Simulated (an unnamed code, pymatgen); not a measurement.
# Powder indexing, worked

A single-phase powder gives the lines below with neutrons of λ = 1.494 Å. Its formula is HfN2.

Simulated with pymatgen: kinematic powder neutron diffraction, constant wavelength, bound coherent scattering lengths of natural elements, Lorentz factor 1/(sin² θ cos θ), nuclear scattering alone; no thermal factor. Listed are lines of intensity 1 or more between 0° and 120°.

2θ in degrees (relative intensity): 29.672 (13), 41.914 (100), 51.257 (85), 60.350 (23), 61.608 (21), 68.286 (46), 84.184 (86), 90.241 (67), 97.038 (39), 100.376 (2.2), 104.694 (13), 107.748 (31), 119.783 (38)

**Task.** Index the lines, give the cell and say what the absences tell of the space group.

The lines index on hexagonal axes, where 1/d² = 4(h² + hk + k²)/(3a²) + l²/c². Least squares over the listed lines gives 4/(3a²) = 0.111760 and 1/c² = 0.117492 Å⁻².

```
 2θ (°)  1/d² obs  hkl  1/d² calc
 29.672   0.11749  001    0.11749
 41.914   0.22925  101    0.22925
 51.257   0.33527  110    0.33528
 60.350   0.45277  111    0.45277
 61.608   0.46997  002    0.46997
 68.286   0.56453  201    0.56453
 84.184   0.80524  112    0.80525
 90.241   0.89981  211    0.89981
 97.038   1.00583  300    1.00584
100.376   1.05743  003    1.05743
104.694   1.12333  301    1.12333
107.748   1.16918  103    1.16919
119.783   1.34112  220    1.34112
```

Cell: a = 3.4540 Å, c = 2.9174 Å; volume 30.1 Å³.

In the true structure no condition holds for general hkl: the lattice is primitive. The space group sets no further condition on zones or rows. Absences alone leave P3, P-3, P312, P321, P3m1, P31m, P-31m, P-3m1, P6, P-6, P6/m, P622, P6mm, P-6m2, P-62m and P6/mmm; intensities must choose among them.

In the model, 1 formula unit of HfN2 fills the cell, 10.0 Å³ a site, density 11.38 g/cm³.

The structure behind the pattern is HfN2 in P6/mmm (no. 191):

```
site  atom    x    y    z
  1a    Hf    0    0    0
  2d     N  2/3  1/3  1/2
```

A made-up structure: cell and coordinates come from a PBE relaxation of a made-up starting structure.

What the underlying runs cost (HfN2), all on 4 threads of Intel Xeon Platinum 8375C at 2.90GHz (Ice Lake), shared host:

| program | run | level | atoms | k-mesh | cutoff | wall time |
| --- | --- | --- | --- | --- | --- | --- |
| pymatgen | neutron powder pattern | – | – | – | – | 1.8 s |
| unnamed code | cell relaxation | PBE | 3 | 9×9×8 | 420 eV | 9.1 s |

[Logs are printed without paths, hosts, clocks, repeated set-up lines and the standing remarks that a program may print on its own settings, such as how far it seeks lower states.]

[A formula made up here can match a known compound.]
